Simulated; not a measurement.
**Scatterers in a linear Al chain**

Aim: how strongly do single defects scatter electrons in this chain?

Program: an electronic-structure code. Level of theory: DFT PBE, plane waves, PAW; relaxation of a chain's period, in the first sound run; inputs show where later runs differ. Results are calculated unless marked as measured.

### Step 1. Set-up

The cell holds 1 atom: 1 Al. Its edges and angles: a = 7.500 Å, b = 7.500 Å, c = 2.251 Å, α = 90.0°, β = 90.0°, γ = 90.0°. Vacuum lies along a and b. The structure's axis is c.

### Step 2. Relaxation of atoms and period

Band widths follow the bond lengths, so the chain is relaxed first. The atoms and the third cell vector are free; the box across stays fixed as vacuum. Moments are seeded so that a magnetic state can form if it lies lower. A Fermi-Dirac smearing is set since the result may be a metal. The pressure printed is a third of the stress's trace over the whole box, vacuum included; only the stress along the axis is relaxed.

input.yaml

```yaml
crystal:
  lattice:
    - [7.5, 0.0, 0.0]
    - [0.0, 7.5, 0.0]
    - [0.0, 0.0, 2.2506]
  atoms:
    - { symbol: Al, position: [0.5, 0.5, 0.0], spin: 0.5 }
magnetization:
  spin_polarized: true
kpoints:
  mp_grid: { grid: [1, 1, 36] }
scf:
  occupations: { method: fermi_dirac, width: 0.05 }
hamiltonian:
  xc: pbe
relax:
  cell: { fix: [a, b, alpha, beta, gamma] }
  max_steps: 60
```

Command:

```console
dft run input.yaml --threads 4 --pin off --max-ram 8192MiB --backend cpu --events-out ev --progress --plain --runs-dir out
```

Numbers of over 12 decimals in the logs are rounded to 6 here.

The program printed:

```text
Engine: dft, aarch64-unknown-linux-gnu
Pseudopotentials: kind: paw
Pseudopotential: Al, paw, valence charge 3, recommended cutoff 420 eV (normal), Al.paw
Functional definition: PBE
  parameter kappa = 0.804
  parameter beta = 0.066725
  exchange = pbe_x(kappa = kappa, mu = beta*pi^2/3)
  correlation = pbe_c(beta = beta)
Crystal: 1 atoms, lattice volume = 126.596 Å³
Basis set: ecut = 420 eV, 2463 PW (Γ), exchange–correlation on 108×108×32 points (8 copies of the dense FFT grid, shifted against one another)
Bands: 6, of which v1, the nominal top of the filled ones, is band 2 counted from 1 (1 counted from 0)
Symmetry: 16 space group operations
Space group: P4/mmm (ITA 123), of the structure as read, at distance tolerance 5.0e-5 Å
Magnetic group: BNS 123.339 (UNI 999), of the structure as read, at distance tolerance 5.0e-5 Å
k-points: 19 of 36
Non-local potential: Al, projectors of the file, l = 0: 2, l = 1: 2, l = 2: 1
PAW form: soft (Blöchl's): semilocal exchange-correlation on the pseudo side does not see the compensation charge
PAW one-centre angular grid: Al, 110 points (default); XC on 64 Gauss nodes
Initial density: superposition of atomic densities (neutral atoms: chi_scale 0, normalization atom)
Starting moments: Σ|m| = 0.5 μB on 1 of 1 site
Initial wavefunctions: pseudopotential atomic-orbital guess
Functional: x = pbe(κ = 0.804, μ = 0.219515), c = pbe(β = 0.066725)
SCF iter   1: F=—  HF=-535.624706 eV  |F-HF|=—  |Δ(HF+E_count)|=         —  Δρ=1.09e-2 (↑8.44e-3 ↓1.09e-2)  dr2=6.71e-1  dr2_m=7.73e-3  M=0.274 μB ∫|m|=0.274 μB  β_m=0.30  ethr=3.10e-3  ⟨swp⟩=6.4  Hψ=2669  notcnv=0
preconditioner: auto → LDOS  [metal: Δε(μ)=0.097 eV  Ē_g=7.841 eV  σ=0.050 eV  W_gap=0.45  n_scr=8 (ndim 8)  ℏωp=5.5 eV  f_vac=0.381  D(μ)=1.32/eV (n_scr^D=8)]
spin=Collinear: LDOS preconditioning applied to the charge; magnetization (m = ρ↑ − ρ↓) channel mixes plain (no charge-response kernel on spin).
SCF iter   2: F=—  HF=-535.526384 eV  |F-HF|=—  |Δ(HF+E_count)|=   9.83e-2  Δρ=8.03e-3 (↑6.17e-3 ↓8.03e-3)  dr2=3.74e-1  dr2_m=4.78e-3  M=0.243 μB ∫|m|=0.243 μB  β_m=0.30  ethr=3.10e-3  ⟨swp⟩=2.1  Hψ=640  notcnv=0  defer=16
preconditioner: auto → none  [insulator: Δε(μ)=0.147 eV  Ē_g=7.954 eV  σ=0.050 eV  W_gap=0.62  n_scr=8 (ndim 8)  ℏωp=5.7 eV  f_vac=0.414  D(μ)=1.18/eV (n_scr^D=8)  ε∞_Penn≈1.5]
SCF iter   3: F=—  HF=-535.378825 eV  |F-HF|=—  |Δ(HF+E_count)|=   1.48e-1  Δρ=3.21e-3 (↑3.21e-3 ↓2.73e-3)  dr2=1.39e-2  dr2_m=2.96e-3  M=0.213 μB ∫|m|=0.213 μB  β_m=0.30  ethr=3.10e-3  ⟨swp⟩=2.4  Hψ=434  notcnv=0  defer=16
SCF iter   4: F=—  HF=-535.403593 eV  |F-HF|=—  |Δ(HF+E_count)|=   2.48e-2  Δρ=1.80e-3 (↑1.57e-3 ↓1.80e-3)  dr2=4.56e-3  dr2_m=1.72e-3  M=0.195 μB ∫|m|=0.196 μB  β_m=0.30  ethr=4.63e-4  ⟨swp⟩=2.8  Hψ=472  notcnv=0  defer=19
SCF iter   5: F=—  HF=-535.410619 eV  |F-HF|=—  |Δ(HF+E_count)|=   7.03e-3  Δρ=9.94e-4 (↑9.94e-4 ↓9.35e-4)  dr2=2.63e-5  dr2_m=1.08e-3  M=0.178 μB ∫|m|=0.180 μB  β_m=0.30  ethr=1.52e-4  ⟨swp⟩=2.8  Hψ=410  notcnv=0  defer=19
SCF iter   6: F=—  HF=-535.411877 eV  |F-HF|=—  |Δ(HF+E_count)|=   1.26e-3  Δρ=7.82e-4 (↑7.82e-4 ↓7.74e-4)  dr2=2.64e-6  dr2_m=7.02e-4  M=0.164 μB ∫|m|=0.166 μB  β_m=0.30  ethr=8.77e-7  ⟨swp⟩=2.4  Hψ=376  notcnv=0  defer=19
SCF iter   7: F=—  HF=-535.412770 eV  |F-HF|=—  |Δ(HF+E_count)|=   8.93e-4  Δρ=6.45e-4 (↑6.39e-4 ↓6.45e-4)  dr2=3.35e-7  dr2_m=4.79e-4  M=0.151 μB ∫|m|=0.153 μB  β_m=0.30  ethr=8.81e-8  ⟨swp⟩=2.1  Hψ=383  notcnv=0  defer=19
Mixer restart at iter 7: flushing history
spin-set hold released at iteration 7 (site moments contracting): the magnetisation degrees of freedom join the quasi-Newton model from the next iteration; the mixer history was flushed
SCF iter   8: F=—  HF=-535.413443 eV  |F-HF|=—  |Δ(HF+E_count)|=   6.73e-4  Δρ=5.44e-4 (↑5.43e-4 ↓5.44e-4)  dr2=3.16e-8  dr2_m=3.42e-4  M=0.138 μB ∫|m|=0.140 μB  β_m=0.43  ethr=1.12e-8  ⟨swp⟩=2.8  Hψ=317  notcnv=0  defer=19
SCF iter   9: F=—  HF=-535.415368 eV  |F-HF|=—  |Δ(HF+E_count)|=   1.92e-3  Δρ=2.97e-4 (↑2.97e-4 ↓2.96e-4)  dr2=1.81e-8  dr2_m=1.02e-4  M=0.085 μB ∫|m|=0.088 μB  β_m=0.44  ethr=1.05e-9  ⟨swp⟩=4.1  Hψ=482  notcnv=0  defer=19
SCF iter  10: F=—  HF=-535.416627 eV  |F-HF|=—  |Δ(HF+E_count)|=   1.26e-3  Δρ=1.36e-4 (↑1.29e-4 ↓1.36e-4)  dr2=1.77e-6  dr2_m=2.02e-5  M=0.033 μB ∫|m|=0.034 μB  β_m=0.73  ethr=6.02e-10  ⟨swp⟩=5.1  Hψ=471  notcnv=0  defer=19
SCF iter  11: F=—  HF=-535.416830 eV  |F-HF|=—  |Δ(HF+E_count)|=   2.04e-4  Δρ=1.97e-5 (↑1.97e-5 ↓1.51e-5)  dr2=1.67e-7  dr2_m=3.40e-7  M=-0.003 μB ∫|m|=0.003 μB  β_m=0.69  ethr=6.02e-10  ⟨swp⟩=5.2  Hψ=504  notcnv=0  defer=19
SCF iter  12: F=—  HF=-535.416832 eV  |F-HF|=—  |Δ(HF+E_count)|=   2.02e-6  Δρ=3.52e-6 (↑3.52e-6 ↓3.41e-6)  dr2=8.39e-10  dr2_m=1.38e-8  M=0.000 μB ∫|m|=0.000 μB  β_m=0.84  ethr=6.02e-10  ⟨swp⟩=4.9  Hψ=563  notcnv=0
SCF iter  13: F=—  HF=-535.416832 eV  |F-HF|=—  |Δ(HF+E_count)|=   4.97e-8  Δρ=1.21e-6 (↑1.21e-6 ↓1.12e-6)  dr2=2.81e-10  dr2_m=1.56e-9  M=-0.000 μB ∫|m|=0.000 μB  β_m=0.92  ethr=2.80e-11  ⟨swp⟩=4.0  Hψ=506  notcnv=0
SCF iter  14: F=—  HF=-535.416832 eV  |F-HF|=—  |Δ(HF+E_count)|=   1.98e-8  Δρ=7.04e-8 (↑6.98e-8 ↓7.04e-8)  dr2=8.50e-14  dr2_m=5.70e-12  M=-0.000 μB ∫|m|=0.000 μB  β_m=0.96  ethr=9.38e-12  ⟨swp⟩=3.8  Hψ=473  notcnv=0
SCF iter  15: F=-535.416832 eV  HF=-535.416832 eV  |F-HF|=3.41e-13  |Δ(HF+E_count)|=  6.98e-11  Δρ=9.59e-9 (↑9.59e-9 ↓8.72e-9)  dr2=9.71e-15  dr2_m=9.64e-14  M=-0.000 μB ∫|m|=0.000 μB  ethr=1.00e-12  ⟨swp⟩=2.0  Hψ=381  notcnv=0
WARN: the starting moments were not kept: the SCF closed with an absolute magnetisation of 2.1e-6 μB, where they sum to 0.5 μB in size (1 site). That is at most 0.1 of that sum. Measured as dr2_m measures the in/out step, that magnetisation stands 3.4e-13 eV from none, at or under the dr2_threshold of 1.0e-7 eV: it is no larger than a step whose dr2_m would equal this threshold. The system may hold no moment; this SC [...]
SCF 1 converged in 15 iterations: F = -535.416832 eV  dr2 = 9.71e-15
  greatest PAW one-centre occupation: 0.508 electrons in one spin orbital (limit 2), on the Al atom at site 0 (counted from 0), in its partial waves of l = 0
relax step   1: F+E_penalty+E_count = -535.41683240 eV  Δ(F+E_penalty+E_count) = +0.000e0 eV  max|allowed force component| = 0.000e0 eV/Å  Δτ_max = 0.0000 Å  P = +2.042 GPa  Ω = 126.596 Å³  fix = [a, b, alpha, beta, gamma]  reactions: a +0.205, b +0.205 GPa  (15 SCF iters, dr2 threshold 1.00e-7 eV, accepted)
Crystal: 1 atoms, lattice volume = 132.127 Å³
[...]
SCF iter   5: F=-535.565011 eV  HF=-535.565011 eV  |F-HF|=1.84e-7  |Δ(HF+E_count)|=   6.21e-7  Δρ=5.98e-6 (↑5.98e-6 ↓5.79e-6)  dr2=1.58e-9  dr2_m=4.24e-8  M=-0.002 μB ∫|m|=0.002 μB  β_m=0.86  ethr=3.33e-9  ⟨swp⟩=4.2  Hψ=535  notcnv=0
iter 6 did not close the SCF: its close was put off for a magnetic moment that had not settled (scf_convergence_deferred on its scf_iter line)
SCF iter   6: F=-535.565012 eV  HF=-535.565012 eV  |F-HF|=3.59e-8  |Δ(HF+E_count)|=   5.72e-7  Δρ=3.15e-6 (↑2.08e-6 ↓3.15e-6)  dr2=3.35e-9  dr2_m=8.02e-9  M=-0.001 μB ∫|m|=0.001 μB  β_m=0.93  ethr=5.27e-11  ⟨swp⟩=1.2  Hψ=711  notcnv=0
iter 7 did not close the SCF: its close was put off for a magnetic moment that had not settled (scf_convergence_deferred on its scf_iter line)
SCF iter   7: F=-535.565012 eV  HF=-535.565012 eV  |F-HF|=6.39e-9  |Δ(HF+E_count)|=   1.09e-7  Δρ=1.09e-6 (↑1.09e-6 ↓1.05e-6)  dr2=2.29e-11  dr2_m=1.41e-9  M=-0.000 μB ∫|m|=0.000 μB  β_m=0.96  ethr=5.27e-11  ⟨swp⟩=1.0  Hψ=698  notcnv=0
SCF iter   8: F=-535.565012 eV  HF=-535.565012 eV  |F-HF|=1.52e-11  |Δ(HF+E_count)|=   2.32e-8  Δρ=1.23e-7 (↑1.23e-7 ↓8.25e-8)  dr2=5.89e-11  dr2_m=1.91e-12  M=0.000 μB ∫|m|=0.000 μB  ethr=1.00e-12  ⟨swp⟩=1.0  Hψ=762  notcnv=0
the starting moments were not kept: the SCF closed with an absolute magnetisation of 2.8e-6 μB, where they sum to 0.5 μB in size (1 site). That is at most 0.1 of that sum. Measured as dr2_m measures the in/out step, that magnetisation stands 6.0e-13 eV from none, at or under the dr2_threshold of 1.0e-7 eV: it is no larger than a step whose dr2_m would equal this threshold.
SCF 3 converged in 8 iterations: F = -535.565012 eV  dr2 = 5.89e-11
  greatest PAW one-centre occupation: 0.486 electrons in one spin orbital (limit 2), on the Al atom at site 0 (counted from 0), in its partial waves of l = 0
relax step   3: F+E_penalty+E_count = -535.56501172 eV  Δ(F+E_penalty+E_count) = -2.018e-2 eV  max|allowed force component| = 0.000e0 eV/Å  Δτ_max = 0.0000 Å  P = +0.280 GPa  Ω = 134.939 Å³  energy of the carried Pulay correction = -4.887e-4 eV  fix = [a, b, alpha, beta, gamma]  reactions: a +0.201, b +0.201 GPa  (8 SCF iters, dr2 threshold 1.00e-7 eV, accepted)
[...]
relax step   4: F+E_penalty+E_count = -535.56621365 eV  Δ(F+E_penalty+E_count) = -1.202e-3 eV  max|allowed force component| = 0.000e0 eV/Å  Δτ_max = 0.0000 Å  P = +0.136 GPa  Ω = 135.855 Å³  energy of the carried Pulay correction = -5.407e-4 eV  fix = [a, b, alpha, beta, gamma]  reactions: a +0.200, b +0.200 GPa  (8 SCF iters, dr2 threshold 1.00e-7 eV, accepted)
Basis set: ecut = 420 eV, 2633 PW (Γ), exchange–correlation on 108×108×36 points (8 copies of the dense FFT grid, shifted against one another)
Initial wavefunctions: pseudopotential atomic-orbital guess (no wavefunctions were taken with the density)
iter 1 solved again at ethr=1.05e-6 eV; its pass at ethr=3.10e-3 eV (dr2=3.16e-5 eV) is discarded
SCF iter   1: F=—  HF=-535.567335 eV  |F-HF|=—  |Δ(HF+E_count)|=         —  Δρ=2.57e-5 (↑2.57e-5 ↓2.57e-5)  dr2=3.53e-7  dr2_m=9.11e-14  M=0.000 μB ∫|m|=0.000 μB  β_m=0.30  ethr=1.05e-6  ⟨swp⟩=2.7  Hψ=3252  notcnv=0
preconditioner: auto → none  [insulator: Δε(μ)=0.167 eV  Ē_g=7.089 eV  σ=0.050 eV  W_gap=0.68  n_scr=8 (ndim 8)  ℏωp=5.5 eV  f_vac=0.475  D(μ)=1.27/eV (n_scr^D=8)  ε∞_Penn≈1.6]
SCF iter   2: F=—  HF=-535.567338 eV  |F-HF|=—  |Δ(HF+E_count)|=   3.67e-6  Δρ=1.82e-5 (↑1.82e-5 ↓1.82e-5)  dr2=1.68e-7  dr2_m=6.66e-14  M=0.000 μB ∫|m|=0.000 μB  β_m=0.62  ethr=1.18e-8  ⟨swp⟩=2.1  Hψ=284  notcnv=0
SCF iter   3: F=—  HF=-535.567347 eV  |F-HF|=—  |Δ(HF+E_count)|=   9.00e-6  Δρ=9.74e-7 (↑9.73e-7 ↓9.74e-7)  dr2=1.19e-9  dr2_m=2.31e-14  M=0.000 μB ∫|m|=0.000 μB  β_m=0.72  ethr=5.60e-9  ⟨swp⟩=2.0  Hψ=294  notcnv=0
SCF iter   4: F=—  HF=-535.567347 eV  |F-HF|=—  |Δ(HF+E_count)|=   6.99e-9  Δρ=5.60e-8 (↑5.53e-8 ↓5.60e-8)  dr2=2.68e-11  dr2_m=1.42e-14  M=0.000 μB ∫|m|=0.000 μB  β_m=0.71  ethr=3.96e-11  ⟨swp⟩=2.0  Hψ=290  notcnv=0
SCF iter   5: F=—  HF=-535.567347 eV  |F-HF|=—  |Δ(HF+E_count)|=   8.54e-9  Δρ=4.53e-8 (↑4.52e-8 ↓4.53e-8)  dr2=2.73e-11  dr2_m=1.04e-14  M=0.000 μB ∫|m|=0.000 μB  β_m=0.71  ethr=1.00e-12  ⟨swp⟩=8.1  Hψ=946  notcnv=0
SCF iter   6: F=-535.567347 eV  HF=-535.567347 eV  |F-HF|=3.18e-12  |Δ(HF+E_count)|=  1.34e-10  Δρ=2.66e-8 (↑2.57e-8 ↓2.66e-8)  dr2=6.47e-12  dr2_m=6.66e-15  M=0.000 μB ∫|m|=0.000 μB  ethr=1.00e-12  ⟨swp⟩=4.0  Hψ=818  notcnv=0
the starting moments were not kept: the SCF closed with an absolute magnetisation of 1.0e-6 μB, where they sum to 0.5 μB in size (1 site). That is at most 0.1 of that sum. Measured as dr2_m measures the in/out step, that magnetisation stands 7.0e-14 eV from none, at or under the dr2_threshold of 1.0e-11 eV: it is no larger than a step whose dr2_m would equal this threshold.
SCF 5 converged in 6 iterations: F = -535.567347 eV  dr2 = 6.47e-12
relax step   5: F+E_penalty+E_count = -535.56734720 eV  Δ(F+E_penalty+E_count) = -1.134e-3 eV  max|allowed force component| = 0.000e0 eV/Å  Δτ_max = 0.0000 Å  P = +0.147 GPa  Ω = 135.855 Å³  fix = [a, b, alpha, beta, gamma]  reactions: a +0.206, b +0.206 GPa  stress off target by 2.88e-2 GPa on what of the cell is left free  SCF on the basis re-selected at this cell (its energy is not comparable with the rows above)  (6 SCF iters)
basis re-selected at this cell: Δ(F+E_penalty+E_count) = -1.134e-3 eV, ΔP = +0.011 GPa vs the last step (what re-selecting the basis moved, of the pressure what is left beyond the Pulay correction that the steps carried, after the strain that the cell walked since its last selection, with what the two solves' SCF thresholds leave and, on support functions, any second-order correction that the steps lacked; it is no measure of the basis error at this ecutwfc). The dense FFT grid was sized anew with the basis: this SCF ran on 54×54×18 points, the steps before it on 54×54×16, so part of this shift can come from that change (see relax.cell in the input reference). [rest of the remark cut]
SCF converged after 6 iterations
Magnetization: 0.0000 μB (1.5000 up, 1.5000 down)
Absolute magnetization: 0.0000 μB (∫|ρ↑−ρ↓|, with the PAW one-centre terms)
Spin contamination: 0.0000 ħ² per cell (⟨S²⟩ above its minimum at these occupations)
Per-site moments (μB) at R_I (Å): [(1.586197281073068e-7, 0.996267)]
Free energy (F): -535.567347 eV
Harris-Foulkes:  -535.567347 eV  (|F-HF|=3.18e-12)
Internal energy: -535.556339 eV  (E = F + TS)
E sigma→0 (E₀):  -535.561843 eV
Entropy (-TS):   -0.011008 eV (-11.008 meV/atom)
Fermi energy:    -2.517210 eV
--- Per-component energies (eV) ---
  E_band       = -16.705831
  E_kinetic    = 19.220523
  E_local      = -73.565392  (includes V_loc(G=0)·N_el)
  E_nonlocal   = 11.198133
  E_hartree    = 27.592665
  E_xc         = -36.813498
  E_vxc        = -24.965564  (∫ρ·V_xc dr)
  E_paw        = -467.448410  (= ΣΔE_a)
  E_vpaw       = -3.778875  (= ΣTr[D̂ρ^β])
  E_aug_tail   = -0.000002  (compensation charges beyond the density's cutoff)
  E_ewald      = -15.740358
  E_smearing   = -0.011008  (= −TS)
  E_closure    = 0.000000  (closes the sum)
  Σ components = -535.567347   (vs F -535.567347, Δ=0.00e0)
--- Forces (eV/Å), atoms counted from 1 ---
  atom   1  Al     0.00000000    -0.00000000     0.00000000
  max |Σ_I F_I| component: 1.97e-31 eV/Å
--- Stress (GPa, compression-positive) ---
        0.205513       0.000000       0.000000
        0.000000       0.205513       0.000000
        0.000000       0.000000       0.028842
  P = ⅓ Tr σ = 0.1466 GPa (1.466 kbar)
--- Relaxed structure (4 steps of the walk, 4 accepted, 1 SCFs on fresh bases) ---
  F+E_penalty+E_count = -535.56734720 eV   max|allowed force component| = 0.000e0 eV/Å   (the final SCF, on the basis selected at the relaxed cell)
  cell:  # Å, volume = 135.8546 Å³
    - [7.5, 0.0, 0.0]
    - [0.0, 7.5, 0.0]
    - [0.0, 0.0, 2.415193]
  atoms:
    - { symbol: Al, position: [0.5, 0.5, 0.0] }
```

The job ended after 4.9 s (4 threads of Arm Neoverse V1, shared host; peak memory 0.35 GiB; 16 s of CPU time).

Relaxation path:

```
step  energy less that of the first step (eV)  largest force component (eV/Å)  pressure (GPa)  volume (Å³)
   1                                   0.0000                          0.0000            2.04       126.60
   2                                  -0.1280                          0.0000            0.78       132.13
   3                                  -0.1482                          0.0000            0.28       134.94
   4                                  -0.1494                          0.0000            0.14       135.85
  5*                                  -0.1505                          0.0000            0.15       135.85
```

Relaxation steps marked * repeat the geometry before them on a plane-wave basis chosen anew for their cell, so energy and pressure can jump there.

```
cell as run  before  after  change
      c (Å)   2.251  2.415  +7.3 %
```

Final coordinates:

```xyz
1
Lattice="7.5000 0.0000 0.0000 0.0000 7.5000 0.0000 0.0000 0.0000 2.4152" Properties=species:S:1:pos:R:3
Al    3.7500    3.7500    0.0000
```

This step gave:

| Quantity | Value |
| --- | --- |
| energy at zero smearing | -535.5618 eV |
| cell length along the wire | 2.415 Å |

The cell's length comes to 2.415 Å with no moment.

[end of part 1 of 5]

[Logs are printed without paths, hosts, clocks, repeated set-up lines and the standing remarks that a program may print on its own settings, such as how far it seeks lower states.]

[Hosts, paths, dates, database ids (printed as entryN), source tags and the programs' standing remarks are cut or masked in the printed files.]
